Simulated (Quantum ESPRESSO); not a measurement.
# 1T-CrSe2, 1 layer: cutoff convergence, part 3 of 5

Wanted: the cheapest sound input for 1T-CrSe2, 1 layer, from a series that sets result against time.

Quantum ESPRESSO 7.5; plane-wave DFT, PBE, GBRV ultrasoft pseudopotentials.

So far. Step 5 (SCF with pw.x: ecutwfc 34 Ry, ecutrho 170 Ry): Counted from each run's own zero (the Fermi level), the vacuum level differs from the first run's by -2 meV.

## Step 6: Ground state: ecutwfc 28 Ry, ecutrho 140 Ry

Input file c4.in:

```
&control
  prefix = 'c4'
  outdir = './out'
  pseudo_dir = './pseudo'
  calculation = 'scf'
  tprnfor = .true.
/
&system
  ibrav = 0
  nat = 3
  ntyp = 2
  ecutwfc = 28
  ecutrho = 140
  occupations = 'smearing'
  smearing = 'fd'
  degauss = 0.004
  assume_isolated = 'esm'
  esm_bc = 'bc1'
  nspin = 2
  starting_magnetization(2) = 0.5
/
&electrons
  conv_thr = 1e-07
  mixing_beta = 0.4
  electron_maxstep = 120
  mixing_mode = 'local-TF'
/
ATOMIC_SPECIES
  Se  78.9710  se_pbe_v1.uspp.F.UPF
  Cr  51.9961  cr_pbe_v1.5.uspp.F.UPF
CELL_PARAMETERS angstrom
  3.21000000000000 0.00000000000000 0.00000000000000
  -1.60500000000000 2.77994154614805 0.00000000000000
  0.00000000000000 0.00000000000000 20.26872513374863
ATOMIC_POSITIONS crystal
  Se  0.666666666667 0.333333333333 -0.080634699819
  Cr  0.000000000000 0.000000000000 0.000000000000
  Se  0.333333333333 0.666666666667 0.080634699819
K_POINTS automatic
  12 12 1 0 0 0
```

The run is started by

```bash
$ OMP_NUM_THREADS=1 mpirun -n 4 pw.x -nk 4 -in c4.in > c4.out
```

Output:

```text
[banner, memory and clock lines left out]
Program PWSCF v.7.5 starts
[...]
Message from routine setup:
[...]
number of electrons       =        26.00
     number of Kohn-Sham states=           17
     kinetic-energy cutoff     =      28.0000  Ry
     charge density cutoff     =     140.0000  Ry
[...]
number of k points=    19  Fermi-Dirac smearing, width (Ry)=  0.0040
[...]
Dense  grid:    34249 G-vectors     FFT dimensions: (  24,  24, 150)
[...]
negative rho (up, down):  7.636E-03 2.393E-03
     Starting wfcs are   18 randomized atomic wfcs
[...]
negative rho (up, down):  5.307E-03 3.970E-03
[...]
estimated scf accuracy    <       0.43092470 Ry
     total magnetization       =     2.67 Bohr mag/cell
     absolute magnetization    =     4.02 Bohr mag/cell
[...]
negative rho (up, down):  4.048E-03 4.881E-03
[...]
estimated scf accuracy    <       0.33819759 Ry
     total magnetization       =     2.51 Bohr mag/cell
     absolute magnetization    =     3.78 Bohr mag/cell
[...]
negative rho (up, down):  3.476E-03 5.405E-03
[...]
estimated scf accuracy    <       0.17690591 Ry
     total magnetization       =     2.43 Bohr mag/cell
     absolute magnetization    =     3.64 Bohr mag/cell
[...]
negative rho (up, down):  2.634E-03 5.590E-03
[...]
estimated scf accuracy    <       0.08778069 Ry
     total magnetization       =     2.37 Bohr mag/cell
     absolute magnetization    =     3.42 Bohr mag/cell
[...]
negative rho (up, down):  1.832E-03 4.861E-03
[...]
estimated scf accuracy    <       0.02720162 Ry
     total magnetization       =     2.26 Bohr mag/cell
     absolute magnetization    =     3.08 Bohr mag/cell
[...]
negative rho (up, down):  1.733E-03 4.844E-03
[...]
estimated scf accuracy    <       0.04574942 Ry
     total magnetization       =     2.38 Bohr mag/cell
     absolute magnetization    =     3.14 Bohr mag/cell
[...]
negative rho (up, down):  1.997E-03 5.024E-03
[...]
estimated scf accuracy    <       0.02069193 Ry
     total magnetization       =     2.36 Bohr mag/cell
     absolute magnetization    =     3.08 Bohr mag/cell
[...]
negative rho (up, down):  2.691E-03 5.234E-03
[...]
estimated scf accuracy    <       0.00529235 Ry
     total magnetization       =     2.35 Bohr mag/cell
     absolute magnetization    =     3.06 Bohr mag/cell
[...]
negative rho (up, down):  2.812E-03 5.074E-03
[...]
estimated scf accuracy    <       0.00490254 Ry
     total magnetization       =     2.33 Bohr mag/cell
     absolute magnetization    =     2.97 Bohr mag/cell
[...]
negative rho (up, down):  6.093E-03 7.751E-03
[...]
estimated scf accuracy    <       0.00167352 Ry
     total magnetization       =     2.34 Bohr mag/cell
     absolute magnetization    =     2.95 Bohr mag/cell
[...]
negative rho (up, down):  5.858E-03 7.174E-03
[...]
estimated scf accuracy    <       0.00308338 Ry
     total magnetization       =     2.34 Bohr mag/cell
     absolute magnetization    =     2.95 Bohr mag/cell
[...]
negative rho (up, down):  7.999E-03 8.836E-03
[...]
estimated scf accuracy    <       0.00423907 Ry
     total magnetization       =     2.33 Bohr mag/cell
     absolute magnetization    =     2.90 Bohr mag/cell
[...]
negative rho (up, down):  8.265E-03 9.110E-03
[...]
estimated scf accuracy    <       0.00233276 Ry
     total magnetization       =     2.34 Bohr mag/cell
     absolute magnetization    =     2.94 Bohr mag/cell
[...]
negative rho (up, down):  7.528E-03 8.083E-03
[...]
estimated scf accuracy    <       0.00079307 Ry
     total magnetization       =     2.33 Bohr mag/cell
     absolute magnetization    =     2.93 Bohr mag/cell
[...]
negative rho (up, down):  7.676E-03 8.223E-03
[...]
estimated scf accuracy    <       0.00152261 Ry
     total magnetization       =     2.32 Bohr mag/cell
     absolute magnetization    =     2.93 Bohr mag/cell
[...]
negative rho (up, down):  7.830E-03 8.395E-03
[...]
estimated scf accuracy    <       0.00017104 Ry
     total magnetization       =     2.32 Bohr mag/cell
     absolute magnetization    =     2.91 Bohr mag/cell
[...]
negative rho (up, down):  7.617E-03 8.116E-03
[...]
estimated scf accuracy    <       0.00001156 Ry
     total magnetization       =     2.33 Bohr mag/cell
     absolute magnetization    =     2.91 Bohr mag/cell
[...]
negative rho (up, down):  7.449E-03 7.960E-03
[...]
estimated scf accuracy    <       0.00000325 Ry
     total magnetization       =     2.33 Bohr mag/cell
     absolute magnetization    =     2.91 Bohr mag/cell
[...]
negative rho (up, down):  7.438E-03 7.948E-03
[...]
estimated scf accuracy    <       0.00000449 Ry
     total magnetization       =     2.33 Bohr mag/cell
     absolute magnetization    =     2.92 Bohr mag/cell
[...]
negative rho (up, down):  7.416E-03 7.921E-03
[...]
estimated scf accuracy    <       0.00000354 Ry
     total magnetization       =     2.33 Bohr mag/cell
     absolute magnetization    =     2.92 Bohr mag/cell
[...]
negative rho (up, down):  7.406E-03 7.913E-03
[...]
estimated scf accuracy    <       0.00000027 Ry
     total magnetization       =     2.33 Bohr mag/cell
     absolute magnetization    =     2.92 Bohr mag/cell
[...]
negative rho (up, down):  7.412E-03 7.919E-03
[...]
estimated scf accuracy    <       0.00000090 Ry
     total magnetization       =     2.33 Bohr mag/cell
     absolute magnetization    =     2.92 Bohr mag/cell
[...]
negative rho (up, down):  7.416E-03 7.921E-03
[...]
the Fermi energy is    -5.0411 ev
!    total energy              =    -262.74705104 Ry
     estimated scf accuracy    <       0.00000008 Ry
     smearing contrib. (-TS)   =      -0.00207228 Ry
     internal energy E=F+TS    =    -262.74497876 Ry
[...]
one-electron contribution =     609.47271217 Ry
     hartree contribution      =    -307.86056315 Ry
     xc contribution           =     -82.01264453 Ry
     ewald contribution        =    -482.34448325 Ry
     total magnetization       =     2.33 Bohr mag/cell
     absolute magnetization    =     2.92 Bohr mag/cell
     convergence has been achieved in  23 iterations
     negative rho (up, down):  7.416E-03 7.921E-03
[...]
Total force =     0.008783     Total SCF correction =     0.000876
[...]
```

It took 37 s on 4 MPI ranks of Arm Neoverse V1, shared host; peak memory 0.4 GiB; 2.5 min of CPU time.

This step gave:

- free energy: -3574.8557 eV
- energy at zero smearing: -3574.8416 eV
- Fermi energy: -5.041 eV
- magnetization: 2.33 μB
- absolute magnetization: 2.92 μB
- site moments: -0.1056, 2.339, -0.1056 μB
- vacuum line at the lower end of the cell, over the Fermi level: 5.041 eV
- vacuum line at the upper end of the cell, over the Fermi level: 5.041 eV

The program's own clock; routines nest. Time by routine:

| routine | wall time (s) | calls |
| --- | --- | --- |
| PWSCF | 36.83 | 1 |
| electrons | 35.68 | 1 |
| c_bands | 23.56 | 23 |
| cegterg | 20.67 | 230 |
| h_psi | 16.99 | 1140 |
| fftw | 15.89 | 26982 |
| vloc_psi | 14.97 | 1140 |
| sum_band | 5.06 | 23 |
| mix_rho | 4.46 | 23 |
| ffts | 3.06 | 2540 |
| v_of_rho | 1.57 | 24 |
| calbec | 1.33 | 1410 |
| newd | 0.99 | 24 |
| add_vuspsi | 0.99 | 1140 |

Counted from each run's own zero (the Fermi level), the vacuum level differs from the first run's by +46 meV.

## Step 7: Self-consistent run: ecutwfc 22 Ry, ecutrho 110 Ry

c5.in, as its differences from the input of step 6:

```diff
@@ -1,3 +1,3 @@
 &control
-  prefix = 'c4'
+  prefix = 'c5'
   outdir = './out'
@@ -11,4 +11,4 @@
   ntyp = 2
-  ecutwfc = 28
-  ecutrho = 140
+  ecutwfc = 22
+  ecutrho = 110
   occupations = 'smearing'
```

The run is started by

```bash
$ OMP_NUM_THREADS=1 mpirun -n 4 pw.x -nk 4 -in c5.in > c5.out
```

Output:

```text
[banner, memory and clock lines left out]
Program PWSCF v.7.5 starts
[...]
Message from routine setup:
[...]
number of electrons       =        26.00
     number of Kohn-Sham states=           17
     kinetic-energy cutoff     =      22.0000  Ry
     charge density cutoff     =     110.0000  Ry
[...]
number of k points=    19  Fermi-Dirac smearing, width (Ry)=  0.0040
[...]
Dense  grid:    23773 G-vectors     FFT dimensions: (  24,  24, 128)
[...]
negative rho (up, down):  4.631E-02 1.398E-02
     Starting wfcs are   18 randomized atomic wfcs
[...]
negative rho (up, down):  3.842E-02 1.808E-02
[...]
estimated scf accuracy    <       0.67905024 Ry
     total magnetization       =     2.52 Bohr mag/cell
     absolute magnetization    =     3.87 Bohr mag/cell
[...]
negative rho (up, down):  3.388E-02 2.115E-02
[...]
estimated scf accuracy    <       0.30307916 Ry
     total magnetization       =     2.51 Bohr mag/cell
     absolute magnetization    =     3.81 Bohr mag/cell
[...]
negative rho (up, down):  3.161E-02 2.248E-02
[...]
estimated scf accuracy    <       0.12372655 Ry
     total magnetization       =     2.38 Bohr mag/cell
     absolute magnetization    =     3.54 Bohr mag/cell
[...]
negative rho (up, down):  2.968E-02 2.243E-02
[...]
estimated scf accuracy    <       0.03725698 Ry
     total magnetization       =     2.18 Bohr mag/cell
     absolute magnetization    =     2.97 Bohr mag/cell
[...]
negative rho (up, down):  2.694E-02 2.071E-02
[...]
estimated scf accuracy    <       0.05751776 Ry
     total magnetization       =     2.15 Bohr mag/cell
     absolute magnetization    =     2.90 Bohr mag/cell
[...]
negative rho (up, down):  2.567E-02 1.952E-02
[...]
estimated scf accuracy    <       0.07452700 Ry
     total magnetization       =     2.19 Bohr mag/cell
     absolute magnetization    =     2.88 Bohr mag/cell
[...]
negative rho (up, down):  2.623E-02 1.985E-02
[...]
estimated scf accuracy    <       0.01813983 Ry
     total magnetization       =     2.35 Bohr mag/cell
     absolute magnetization    =     3.00 Bohr mag/cell
[...]
negative rho (up, down):  2.803E-02 2.094E-02
[...]
estimated scf accuracy    <       0.01146123 Ry
     total magnetization       =     2.35 Bohr mag/cell
     absolute magnetization    =     2.98 Bohr mag/cell
[...]
negative rho (up, down):  2.822E-02 2.110E-02
[...]
estimated scf accuracy    <       0.00840623 Ry
     total magnetization       =     2.31 Bohr mag/cell
     absolute magnetization    =     2.87 Bohr mag/cell
[...]
negative rho (up, down):  2.932E-02 2.269E-02
[...]
estimated scf accuracy    <       0.00662428 Ry
     total magnetization       =     2.32 Bohr mag/cell
     absolute magnetization    =     2.85 Bohr mag/cell
[...]
negative rho (up, down):  3.357E-02 2.700E-02
[...]
estimated scf accuracy    <       0.01437037 Ry
     total magnetization       =     2.36 Bohr mag/cell
     absolute magnetization    =     2.97 Bohr mag/cell
[...]
negative rho (up, down):  3.510E-02 2.801E-02
[...]
estimated scf accuracy    <       0.00715062 Ry
     total magnetization       =     2.34 Bohr mag/cell
     absolute magnetization    =     3.08 Bohr mag/cell
[...]
negative rho (up, down):  3.747E-02 3.029E-02
[...]
estimated scf accuracy    <       0.00402376 Ry
     total magnetization       =     2.34 Bohr mag/cell
     absolute magnetization    =     2.99 Bohr mag/cell
[...]
negative rho (up, down):  3.767E-02 3.085E-02
[...]
estimated scf accuracy    <       0.00581378 Ry
     total magnetization       =     2.33 Bohr mag/cell
     absolute magnetization    =     2.92 Bohr mag/cell
[...]
negative rho (up, down):  3.771E-02 3.090E-02
[...]
estimated scf accuracy    <       0.00133375 Ry
     total magnetization       =     2.34 Bohr mag/cell
     absolute magnetization    =     2.91 Bohr mag/cell
[...]
negative rho (up, down):  3.798E-02 3.114E-02
[...]
estimated scf accuracy    <       0.00226508 Ry
     total magnetization       =     2.33 Bohr mag/cell
     absolute magnetization    =     2.91 Bohr mag/cell
[...]
negative rho (up, down):  3.805E-02 3.090E-02
[...]
estimated scf accuracy    <       0.00525221 Ry
     total magnetization       =     2.36 Bohr mag/cell
     absolute magnetization    =     2.95 Bohr mag/cell
[...]
negative rho (up, down):  3.781E-02 3.058E-02
[...]
estimated scf accuracy    <       0.00479581 Ry
     total magnetization       =     2.36 Bohr mag/cell
     absolute magnetization    =     2.96 Bohr mag/cell
[...]
negative rho (up, down):  3.717E-02 3.003E-02
[...]
estimated scf accuracy    <       0.00021502 Ry
     total magnetization       =     2.34 Bohr mag/cell
     absolute magnetization    =     2.92 Bohr mag/cell
[...]
negative rho (up, down):  3.730E-02 3.022E-02
[...]
estimated scf accuracy    <       0.00106234 Ry
     total magnetization       =     2.33 Bohr mag/cell
     absolute magnetization    =     2.90 Bohr mag/cell
[...]
negative rho (up, down):  3.746E-02 3.037E-02
[...]
estimated scf accuracy    <       0.00015803 Ry
     total magnetization       =     2.34 Bohr mag/cell
     absolute magnetization    =     2.91 Bohr mag/cell
[...]
negative rho (up, down):  3.733E-02 3.023E-02
[...]
estimated scf accuracy    <       0.00003660 Ry
     total magnetization       =     2.34 Bohr mag/cell
     absolute magnetization    =     2.92 Bohr mag/cell
[...]
negative rho (up, down):  3.729E-02 3.018E-02
[...]
estimated scf accuracy    <       0.00000088 Ry
     total magnetization       =     2.34 Bohr mag/cell
     absolute magnetization    =     2.91 Bohr mag/cell
[...]
negative rho (up, down):  3.729E-02 3.019E-02
[...]
estimated scf accuracy    <       0.00000754 Ry
     total magnetization       =     2.34 Bohr mag/cell
     absolute magnetization    =     2.91 Bohr mag/cell
[...]
negative rho (up, down):  3.731E-02 3.022E-02
[...]
the Fermi energy is    -5.1780 ev
!    total energy              =    -262.41825460 Ry
     estimated scf accuracy    <       0.00000004 Ry
     smearing contrib. (-TS)   =      -0.00215786 Ry
     internal energy E=F+TS    =    -262.41609674 Ry
[...]
one-electron contribution =     610.49772789 Ry
     hartree contribution      =    -308.65355378 Ry
     xc contribution           =     -81.91578760 Ry
     ewald contribution        =    -482.34448325 Ry
     total magnetization       =     2.34 Bohr mag/cell
     absolute magnetization    =     2.91 Bohr mag/cell
     convergence has been achieved in  25 iterations
     negative rho (up, down):  3.731E-02 3.022E-02
[...]
Total force =     0.000558     Total SCF correction =     0.000258
[...]
```

It took 20 s on 4 MPI ranks; peak memory 0.34 GiB; 80 s of CPU time.

This step gave:

```
free energy                                                    : -3570.3822 eV
energy at zero smearing                                        : -3570.3676 eV
Fermi energy                                                   : -5.178 eV
magnetization                                                  : 2.34 μB
absolute magnetization                                         : 2.91 μB
site moments                                                   : -0.0893, 2.312, -0.0893 μB
vacuum line at the lower end of the cell, over the Fermi level : 5.178 eV
vacuum line at the upper end of the cell, over the Fermi level : 5.178 eV
```

The program's own clock; routines nest. Time by routine:

| routine | wall time (s) | calls |
| --- | --- | --- |
| PWSCF | 19.66 | 1 |
| electrons | 18.83 | 1 |
| c_bands | 12.01 | 25 |
| cegterg | 10.37 | 250 |
| h_psi | 7.26 | 1189 |
| vloc_psi | 5.68 | 1189 |
| fftw | 5.55 | 29922 |
| sum_band | 2.89 | 25 |
| mix_rho | 1.88 | 25 |
| v_of_rho | 1.29 | 26 |
| calbec | 1.03 | 1479 |
| ffts | 0.97 | 2356 |
| add_vuspsi | 0.77 | 1189 |
| h_psi:calbec | 0.76 | 1189 |

Counted from each run's own zero (the Fermi level), the vacuum level differs from the first run's by +183 meV.

(Continued in part 4 of 5.)

[Logs are printed without paths, hosts, clocks, repeated set-up lines and the standing remarks that a program may print on its own settings, such as how far it seeks lower states.]

[Hosts, paths, dates, database ids (printed as entryN), source tags and the programs' standing remarks are cut or masked in the printed files.]

[Maps of the electrostatic potential energy from the unnamed code leave out the sawtooth potential of an applied field or a dipole correction, so their vacuum need not be flat; planar profiles and work functions include it.]
